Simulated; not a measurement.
# Photoemission of amorphous Al2O3

How wide do site differences make the core lines of amorphous Al2O3?

Method: DFT, r2SCAN, plane-wave PAW, default files, scalar-relativistic.

## 1. The starting structure

The cell holds 30 atoms: 12 Al and 18 O. Its edges and angles: a = 6.894 Å, b = 6.894 Å, c = 6.894 Å, α = 90.0°, β = 90.0°, γ = 90.0°. How the cell was made: glass; density 3.1 g/cm³; hottest run set to 3500 K; random start, relaxed, three short dynamics runs, relaxed.

## 2. Relaxing the atoms

Random starting positions are first pushed apart, with loose settings.

input.yaml reads:

```yaml
crystal:
  lattice:
    - [6.8943445962, 0.0, 0.0]
    - [0.0, 6.8943445962, 0.0]
    - [0.0, 0.0, 6.8943445962]
  atoms:
    - { symbol: Al, position: [0.8050029237, 0.8079407897, 0.515325561] }
    - { symbol: Al, position: [0.2858013801, 0.0539307024, 0.3833688808] }
    - { symbol: Al, position: [0.9991761151, 0.6523691116, 0.2345102017] }
    - { symbol: Al, position: [0.4349475522, 0.9741861933, 0.8976776081] }
    - { symbol: Al, position: [0.8442310376, 0.3924046643, 0.4930230187] }
    - { symbol: Al, position: [0.2355164573, 0.3197846543, 0.7998795261] }
    - { symbol: Al, position: [0.5070681389, 0.5063850014, 0.2361941284] }
    - { symbol: Al, position: [0.8449268015, 0.3678807389, 0.9510229812] }
    - { symbol: Al, position: [0.2401353283, 0.74142167, 0.6743897149] }
    - { symbol: Al, position: [0.8254251572, 0.0061919018, 0.0578755184] }
    - { symbol: Al, position: [0.5651734176, 0.5474640185, 0.7698555972] }
    - { symbol: Al, position: [0.5662360622, 0.1674604445, 0.604470713] }
    - { symbol: O, position: [0.8323177635, 0.0851431624, 0.5369497785] }
    - { symbol: O, position: [0.0421018605, 0.2051590582, 0.7132253959] }
    - { symbol: O, position: [0.0367271115, 0.7939863096, 0.5325995636] }
    - { symbol: O, position: [0.1256306935, 0.406709222, 0.1737183303] }
    - { symbol: O, position: [0.6706692342, 0.7052186482, 0.1879252814] }
    - { symbol: O, position: [0.4043300326, 0.4206229956, 0.6563539017] }
    - { symbol: O, position: [0.3688532686, 0.44468068, 0.0620465685] }
    - { symbol: O, position: [0.8179818284, 0.4635974754, 0.7390719109] }
    - { symbol: O, position: [0.5590962513, 0.8369800133, 0.5042016767] }
    - { symbol: O, position: [0.5887100065, 0.1802905966, 0.9559333664] }
    - { symbol: O, position: [0.0221467531, 0.5295360641, 0.0169500262] }
    - { symbol: O, position: [0.5827784368, 0.4307379927, 0.4618157539] }
    - { symbol: O, position: [0.8289694395, 0.7355762755, 0.9632586245] }
    - { symbol: O, position: [0.843205976, 0.9845589384, 0.2894355707] }
    - { symbol: O, position: [0.2389564748, 0.339873122, 0.3527106688] }
    - { symbol: O, position: [0.1818718397, 0.9509723177, 0.8798880102] }
    - { symbol: O, position: [0.2299717189, 0.1786380625, 0.0460204549] }
    - { symbol: O, position: [0.6771183529, 0.339568691, 0.2510387717] }
kpoints:
  mp_grid: { grid: [1, 1, 1] }
scf:
  occupations: { method: fermi_dirac, width: 0.1 }
  n_extra_bands: 21
hamiltonian:
  xc: r2scan
  pseudopotentials: { kind: paw }
output:
  forces: true
basis:
  ecutwfc: 320
relax:
  f_tol: 0.2
  max_steps: 25
```

On the command line:

```console
dft run input.yaml --threads 8 --pin off --max-ram 40960MiB --backend cuda --events-out ev --progress --plain --runs-dir out
```

Numbers of over 12 decimals in the logs are rounded to 6 here.

What it wrote:

```text
Warning: basis.ecutwfc = 320 eV is below the records' recommended 500 eV, and the density's cutoff is lower with it unless basis.ecutrho_ratio is high enough to keep the records' density cutoff: compare with a run at a higher cutoff
The last accepted step is kept in <dir> (removed where the run ends without a failure and the disk answers)
scf.n_extra_bands = 21 over 72 filled bands (N_el = 144.0): the run solves 93 bands
Engine: dft, aarch64-unknown-linux-gnu
Pseudopotentials: kind: paw
Pseudopotential: Al, paw, valence charge 3, recommended cutoff 500 eV (meta_gga), Al.paw
Pseudopotential: O, paw, valence charge 6, recommended cutoff 500 eV (meta_gga), O.paw
Functional definition: r2SCAN
  parameter k0 = 0.174
  parameter k1 = 0.065
  parameter a1 = 4.9479
  exchange = r2scan_x(k0 = k0, k1 = k1, a1 = a1)
  correlation = r2scan_c
[...]
Crystal: 30 atoms, lattice volume = 327.702 Å³
Basis set: ecut = 320 eV, 4337 PW (Γ), exchange–correlation on 180×180×180 points (64 copies of the dense FFT grid, shifted against one another)
Bands: 93, of which v1, the nominal top of the filled ones, is band 72 counted from 1 (71 counted from 0)
Symmetry: 1 space group operations
Space group: P1 (ITA 1), of the structure as read, at distance tolerance 6.9e-5 Å
k-points: 1
Non-local potential: Al, projectors of the file, l = 0: 2, l = 1: 2, l = 2: 1
Non-local potential: O, projectors of the file, l = 0: 2, l = 1: 2, l = 2: 1
PAW form: soft (Blöchl's): semilocal exchange-correlation on the pseudo side does not see the compensation charge
PAW frozen core: Al, regenerated for the run's functional (the file was generated under x = pbe(κ = 0.804, μ = 0.219515), c = pbe(β = 0.066725))
PAW frozen core: O, regenerated for the run's functional (the file was generated under x = pbe(κ = 0.804, μ = 0.219515), c = pbe(β = 0.066725))
PAW one-centre angular grid: Al, 302 points (default); XC on 160 Gauss nodes
PAW one-centre angular grid: O, 302 points (default); XC on 160 Gauss nodes
Initial density: superposition of atomic densities (neutral atoms: chi_scale 0, normalization atom), corrected by the library's trained network
Initial wavefunctions: pseudopotential atomic-orbital guess
[...]
Functional: x = r2scan, c = r2scan; τ floored in thin density (d = 2e-4 eV/Å³)
SCF iter   1: F=—  HF=-16689.212718 eV  |F-HF|=—  |Δ(HF+E_count)|=         —  Δρ=2.33e-2  dr2=1.78e0  dr2_τ=1.79e0  ethr=1.77e-3  ⟨swp⟩=6.0  Hψ=395  notcnv=0
preconditioner: auto → Resta (q_TF=auto, 2.379 Å⁻¹)  ε∞=5.0  [insulator: Δε(μ)=0.511 eV  Ē_g=12.306 eV  σ=0.100 eV  W_gap=0.57  n_scr=80 (ndim 8)  ℏωp=24.6 eV  f_vac=0.000  D(μ)=13.78/eV (n_scr^D=122)  ε∞_Penn≈5.0]
SCF iter   2: F=—  HF=-16690.355416 eV  |F-HF|=—  |Δ(HF+E_count)|=    1.14e0  Δρ=3.40e-2  dr2=4.90e0  dr2_τ=3.49e-1  ethr=1.24e-3  ⟨swp⟩=3.0  Hψ=195  notcnv=0  defer=5  recentre
[...]
SCF iter  11: F=-16690.089656 eV  HF=-16690.089663 eV  |F-HF|=7.47e-6  |Δ(HF+E_count)|=   8.16e-6  Δρ=1.00e-4  dr2=3.12e-5  dr2_τ=2.19e-6  ethr=6.94e-8  ⟨swp⟩=3.0  Hψ=303  notcnv=0
SCF 1 converged in 11 iterations: F = -16690.089656 eV  dr2 = 3.12e-5
  greatest PAW one-centre occupation: 0.908 electrons in one spin orbital (limit 2), on the O atom at site 15 (counted from 0), in its partial waves of l = 0
relax step   1: F+E_penalty+E_count = -16690.08965580 eV  Δ(F+E_penalty+E_count) = +0.000e0 eV  max|allowed force component| = 7.556e0 eV/Å  Δτ_max = 0.0000 Å  (11 SCF iters, dr2 threshold 1.00e-4 eV, accepted)
[...]
preconditioner: auto → Resta (q_TF=auto, 2.379 Å⁻¹)  ε∞=5.0  [insulator: Δε(μ)=0.438 eV  Ē_g=12.316 eV  σ=0.100 eV  W_gap=0.79  n_scr=80 (ndim 8)  ℏωp=24.6 eV  f_vac=0.001  D(μ)=4.71/eV (n_scr^D=26)  ε∞_Penn≈5.0]
[...]
SCF 2 converged in 13 iterations: F = -16702.142132 eV  dr2 = 1.10e-5
  greatest PAW one-centre occupation: 0.911 electrons in one spin orbital (limit 2), on the O atom at site 15 (counted from 0), in its partial waves of l = 0
relax step   2: F+E_penalty+E_count = -16702.14213167 eV  Δ(F+E_penalty+E_count) = -1.205e1 eV  max|allowed force component| = 5.693e0 eV/Å  Δτ_max = 0.1949 Å  (13 SCF iters, dr2 threshold 1.00e-4 eV, accepted)
[...]
SCF 3 converged in 12 iterations: F = -16713.644293 eV  dr2 = 2.44e-5
[...]
SCF 5 converged in 8 iterations: F = -16730.278807 eV  dr2 = 5.68e-6
[...]
SCF 7 converged in 7 iterations: F = -16738.904595 eV  dr2 = 4.43e-6
[...]
SCF 9 converged in 7 iterations: F = -16744.396367 eV  dr2 = 8.88e-6
[...]
SCF 11 converged in 7 iterations: F = -16747.720212 eV  dr2 = 5.74e-6
[...]
SCF 13 converged in 7 iterations: F = -16749.932676 eV  dr2 = 6.57e-6
[...]
SCF 15 converged in 7 iterations: F = -16751.454324 eV  dr2 = 9.20e-6
[...]
SCF 17 converged in 7 iterations: F = -16751.815164 eV  dr2 = 5.75e-6
[...]
SCF 19 converged in 6 iterations: F = -16751.925772 eV  dr2 = 1.01e-5
[...]
SCF 21 converged in 5 iterations: F = -16751.970707 eV  dr2 = 1.26e-5
[...]
SCF 23 converged in 9 iterations: F = -16752.020579 eV  dr2 = 1.95e-8
[...]
SCF converged after 9 iterations
[...]
E_vxc        = -2334.163058  (∫ρ·V_xc dr)
  E_paw        = -8563.812110  (= ΣΔE_a)
  E_vpaw       = -714.513018  (= ΣTr[D̂ρ^β])
  E_aug_tail   = 0.118449  (compensation charges beyond the density's cutoff)
  E_vtau       = 145.048152  (kinetic-family band-sum trace: ∫τ·v_τ [+ j·A + Jᵃ·Aᵃ] dr)
  E_ewald      = -5982.593168
  E_core_change = -1.296233  (= ΣΔE_core)
  E_smearing   = -0.000000  (= −TS)
  E_closure    = -0.000000  (closes the sum)
  Σ components = -16752.049021   (vs F -16752.049021, Δ=0.00e0)
--- Forces (eV/Å), atoms counted from 1 ---
  atom   1  Al     0.00738104    -0.06896237     0.01031098
  atom   2  Al    -0.03335071     0.01797950    -0.10827035
  atom   3  Al    -0.00962366    -0.01277405    -0.03773810
  atom   4  Al    -0.03803949     0.02731921     0.01315717
  atom   5  Al    -0.10294063    -0.01150630     0.02540564
  atom   6  Al    -0.04004061    -0.04580703    -0.05618365
  atom   7  Al    -0.03355687    -0.01736463    -0.01133543
  atom   8  Al    -0.02510359    -0.02547719     0.03194710
  atom   9  Al    -0.02895881     0.02500485     0.06020247
  atom  10  Al     0.05977013    -0.02994802     0.09930757
  atom  11  Al    -0.01086591     0.00546057    -0.00432878
  atom  12  Al     0.00211303     0.00243472     0.00649335
  atom  13  O      0.04299075     0.03129984    -0.03989162
  atom  14  O     -0.04067751     0.05910579    -0.00693856
  atom  15  O     -0.01403208     0.02911545    -0.07116819
  atom  16  O      0.11841945     0.03577487    -0.06652283
  atom  17  O      0.04965086     0.00125894     0.03679391
  atom  18  O      0.02619369     0.04024779     0.08086479
  atom  19  O     -0.05250619     0.02658277     0.03928176
  atom  20  O      0.03398508     0.03036314    -0.00729960
  atom  21  O      0.00919299     0.00004079    -0.07913553
  atom  22  O      0.00715453    -0.12263975    -0.01502798
  atom  23  O      0.00501181    -0.00604455     0.00857377
  atom  24  O      0.02608869    -0.04042072     0.00030122
  atom  25  O     -0.00675159    -0.00770491     0.00298527
  atom  26  O     -0.01710846    -0.02760775     0.02857939
  atom  27  O     -0.08559348     0.01633889    -0.01442909
  atom  28  O      0.05641729     0.05264104     0.02822201
  atom  29  O      0.03223175     0.00399125     0.05426751
  atom  30  O      0.06246887     0.01136876    -0.00848673
  max |Σ_I F_I| component: 7.96e-5 eV/Å
--- Relaxed structure (24 steps of the walk, 23 accepted, 0 SCFs on fresh bases) ---
  F+E_penalty+E_count = -16752.04902103 eV   max|allowed force component| = 1.226e-1 eV/Å
  atoms:
    - { symbol: Al, position: [0.772411, 0.735696, 0.531354] }
    - { symbol: Al, position: [0.188798, 0.124514, 0.290458] }
    - { symbol: Al, position: [1.015923, 0.720352, 0.239316] }
    - { symbol: Al, position: [0.430969, 1.051939, 0.905908] }
    - { symbol: Al, position: [0.805802, 0.210542, 0.570357] }
    - { symbol: Al, position: [0.281710, 0.444301, 0.994511] }
    - { symbol: Al, position: [0.634039, 0.449440, 0.238164] }
    - { symbol: Al, position: [0.882082, 0.438503, 0.902048] }
    - { symbol: Al, position: [0.270691, 0.695432, 0.619352] }
    - { symbol: Al, position: [0.838604, 0.068240, -0.00315249] }
    - { symbol: Al, position: [0.527839, 0.694867, 0.873292] }
    - { symbol: Al, position: [0.505255, 0.039224, 0.484527] }
    - { symbol: O, position: [0.772186, -0.018748, 0.475643] }
    - { symbol: O, position: [-0.054477, 0.214194, 0.791156] }
    - { symbol: O, position: [0.055975, 0.728504, 0.497096] }
    - { symbol: O, position: [-0.00576774, 0.285641, 0.390322] }
    - { symbol: O, position: [0.783808, 0.638717, 0.293359] }
    - { symbol: O, position: [0.351738, 0.502402, 0.762548] }
    - { symbol: O, position: [0.466061, 0.576556, 0.101415] }
    - { symbol: O, position: [0.757387, 0.606598, 0.762683] }
    - { symbol: O, position: [0.503485, 0.766428, 0.539758] }
    - { symbol: O, position: [0.558566, 0.148423, 0.718808] }
    - { symbol: O, position: [0.059308, 0.554829, 0.041886] }
    - { symbol: O, position: [0.603777, 0.299066, 0.425076] }
    - { symbol: O, position: [0.638699, 0.910932, 0.988744] }
    - { symbol: O, position: [1.020149, 0.961629, 0.147583] }
    - { symbol: O, position: [0.199581, 0.368855, 0.404412] }
    - { symbol: O, position: [0.302589, 0.848873, 0.833383] }
    - { symbol: O, position: [0.295794, 0.202719, 0.057283] }
    - { symbol: O, position: [0.742095, 0.300600, 0.063448] }
```

Run time: 7.5 s. Hardware: 1 × NVIDIA GB200 with 8 threads of Arm Neoverse V2, shared host; peak memory 1 GiB; 17 s of CPU time.

Step by step:

```csv
step,energy less that of the first step (eV),largest force component (eV/Å)
1,0.0000,7.5565
3,-23.5546,5.1610
5,-40.1892,3.3833
7,-48.8149,2.2355
9,-54.3067,1.2130
11,-57.6306,0.9863
13,-59.8430,0.7944
15,-61.3647,0.7562
17,-61.7255,0.5890
19,-61.8361,0.2623
21,-61.8811,0.2454
23,-61.9309,0.5077
24,-61.9594,0.1226
```

Relaxation step 23 was tried and not accepted.

The atoms that moved most (Å):

```csv
atom,dx,dy,dz,length
O16,-0.906,-0.835,1.493,1.936
O25,-1.312,1.209,0.176,1.793
O22,-0.208,-0.220,-1.635,1.663
Al6,0.318,0.858,1.342,1.624
O26,1.220,-0.158,-0.978,1.571
O30,0.448,-0.269,-1.293,1.395
Al5,-0.265,-1.254,0.533,1.388
Al12,-0.420,-0.884,-0.827,1.281
```

Numbers from this step:

```yaml
free_energy: -16752.0490 eV
fermi_energy: 7.830 eV
gap_by_band_count: 3.326 eV
symmetry_operations: 1
```

The relaxation ends 2065 meV an atom lower, with a largest force component of 0.12 eV/Å.

(Part 1 of 6 ends here.)

[Logs are printed without paths, hosts, clocks, repeated set-up lines and the standing remarks that a program may print on its own settings, such as how far it seeks lower states.]

[Hosts, paths, dates, database ids (printed as entryN), source tags and the programs' standing remarks are cut or masked in the printed files.]

[Maps of the electrostatic potential energy from the program leave out the sawtooth potential of an applied field or a dipole correction, so their vacuum need not be flat; work functions include it.]
